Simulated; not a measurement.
**Simulated STM of Ta2NF2 MXene, 2 layers, AB**

The cell holds 10 atoms: 4 F, 4 Ta and 2 N. Its edges and angles: a = 3.285 Å, b = 3.285 Å, c = 29.247 Å, α = 90.0°, β = 90.0°, γ = 120.0°. Vacuum lies along c.

```
method                                                              : plane-wave DFT, PBE-D4, built-in PAW; Tersoff-Hamann images (and 2 further levels or steps)
program                                                             : unnamed code
settings of one run                                                 : cutoff 600 eV, 24×24×1 k-mesh, Fermi-Dirac occupations, smearing width 0.05 eV, surface Ta2NF2 MXene, 2 layers, AB, biases (-1, -1.5, -2.5, 1, 1.5, 2.5) V, heights (3, 5) Å
cost                                                                : 4 runs, 8.2 min in all on 4 threads of Arm Neoverse V2, shared host (the runs of this entry)
notes                                                               : The program’s warnings: xc potential rough in thin density. The first relaxation ran with spin and lost its moment, and the later runs have none; other magnetic states were not tried. Spin-orbit coupling is left out, which matters for the bands of elements this heavy. The MXene’s terminations sit over the metal atoms of its far layer; the site over carbon or nitrogen, which some compounds prefer, was not run.
work function                                                       : 3.61 eV
filled states, sample bias -1 V, setpoint the mean density at 3 Å   : corrugation 0.069 Å, highest over Ta
filled states, sample bias -1 V, setpoint the mean density at 5 Å   : corrugation 0.012 Å, highest over F
filled states, sample bias -1.5 V, setpoint the mean density at 3 Å : corrugation 0.078 Å, highest over F
filled states, sample bias -1.5 V, setpoint the mean density at 5 Å : corrugation 0.013 Å, highest over F
filled states, sample bias -2.5 V, setpoint the mean density at 3 Å : corrugation 0.091 Å, highest over F
filled states, sample bias -2.5 V, setpoint the mean density at 5 Å : corrugation 0.014 Å, highest over F
empty states, sample bias +1 V, setpoint the mean density at 3 Å    : corrugation 0.019 Å, highest over F
empty states, sample bias +1 V, setpoint the mean density at 5 Å    : corrugation 0.0068 Å, too flat to name a site
empty states, sample bias +1.5 V, setpoint the mean density at 3 Å  : corrugation 0.012 Å, highest over F
empty states, sample bias +1.5 V, setpoint the mean density at 5 Å  : corrugation 0.0067 Å, too flat to name a site
empty states, sample bias +2.5 V, setpoint the mean density at 3 Å  : corrugation 0.031 Å, highest over Ta
empty states, sample bias +2.5 V, setpoint the mean density at 5 Å  : corrugation 0.0070 Å, too flat to name a site
```

The bright spots lie over Ta or, by bias and height, over F in the filled states and over F or, by bias and height, over Ta in the empty states, with corrugations from 0.0067 to 0.091 Å. Between 3 and 5 Å the density falls as exp(−2κz) with κ from 0.79 to 1.05 Å⁻¹, so the current drops by a factor of 4.9 to 8.2 per ångström.

[Logs are printed without paths, hosts, clocks, repeated set-up lines and the standing remarks that a program may print on its own settings, such as how far it seeks lower states.]

[Hosts, paths, dates, database ids (printed as entryN), source tags and the programs' standing remarks are cut or masked in the printed files.]
